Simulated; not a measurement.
## NiO2 monolayer (1T): heat capacity C_V against temperature, fitted and tested on a withheld row

System: NiO2 monolayer (1T), 1 Ni and 2 O in the cell. Cell as run: a = 2.783, b = 2.783, c = 28.308 Å, angles 90.0, 90.0, 120.0°, 3 atoms. From the study “NiO2 monolayer (1T): phonons and vibrational spectra”.

Method: DFT PBEsol, scalar-relativistic, plane waves, PAW. Settings shared by all rows: cutoff 420 eV, 12×12×1 k-mesh, 6×6×1 q-mesh, fixed occupations. This run has no spin polarisation, although Ni can carry a moment. Values taken over the cell's volume include its vacuum. The program's warnings: phonon interpolation lacks quadrupole term and symmetry narrowed by fft grid. Without the field, the optical modes at Γ span 497 to 659 cm⁻¹. In a sheet or slab the interpolated bending branch near Γ is rough, since the rotational sum rule isn't imposed. The starting cell was built on a prototype and not taken from a measurement. These are harmonic frequencies at zero temperature: anharmonic shifts, linewidths and thermal expansion are left out.

Harmonic thermodynamic functions per atom, from the density of states. Interpolated from a 6×6×1 q mesh.

Results; the value marked ? is withheld:

| temperature (K) | heat capacity C_V (J/mol-atom/K) |
| --- | --- |
| 0 | 0.00 |
| 100 | 3.91 |
| 200 | 11.24 |
| 300 | 16.64 |
| 400 | 19.63 |
| 500 | 21.32 |
| 600 | 22.33 |
| 700 | ? |
| 800 | 23.42 |
| 900 | 23.72 |
| 1000 | 23.94 |

Fit the rows given and predict the heat capacity C_V at temperature = 700 K.

**Law.** At high temperature the harmonic heat capacity approaches 3R as C_V = 3R (1 − Θ²/20T²), a straight line in 1/T², with Θ the second-moment Debye temperature. Only rows above 0.85 × 3R are used. In symbols, C_V = c0 + c1 (10⁴/T²), with heat capacity C_V in J/mol-atom/K.

**Fit.** Least squares on 5 rows: the means are 0.0211498 for 10⁴/T² and 22.946 for the value; the sums about the means are Sxx = 6.3161e-4 and Sxy = -0.0552492. So c1 = Sxy/Sxx = -87.4734 and c0 = 22.946 − c1 × 0.0211498 = 24.796.

| temperature (K) | 10⁴/T² | computed | fit | computed − fit |
| --- | --- | --- | --- | --- |
| 500 | 0.04 | 21.32 | 21.297 | 0.023 |
| 600 | 0.027778 | 22.33 | 22.366 | -0.036 |
| 800 | 0.015625 | 23.42 | 23.429 | -0.009 |
| 900 | 0.012346 | 23.72 | 23.716 | 0.004 |
| 1000 | 0.01 | 23.94 | 23.921 | 0.019 |

The intercept, 24.8, stands against 3R = 24.94 J/(mol K). From the slope, Θ = √(−20 × 10⁴ c1 / c0) = 840 K. The 1/T⁴ term that the line leaves out flattens the slope, so this Θ is somewhat low.

**Prediction.** At temperature = 700 K, 10⁴/T² = 0.020408, so the law predicts 23.011 J/mol-atom/K. The computed value is 22.98 J/mol-atom/K, 0.031 below the prediction (0.1 % of it). The row lies between fitted rows, so this is an interpolation. The miss is 1.4 times the rms residual of the fit, 0.021.

Run time: 3.2 min on 8 threads of Arm Neoverse V2, shared host (DFPT phonons, PBEsol, NiO2, 3 atoms, k-mesh 12×12×1, cutoff 420 eV, q-mesh 6×6×1).

[Hosts, paths, dates, database ids (printed as entryN), source tags and the programs' standing remarks are cut or masked in the printed files.]
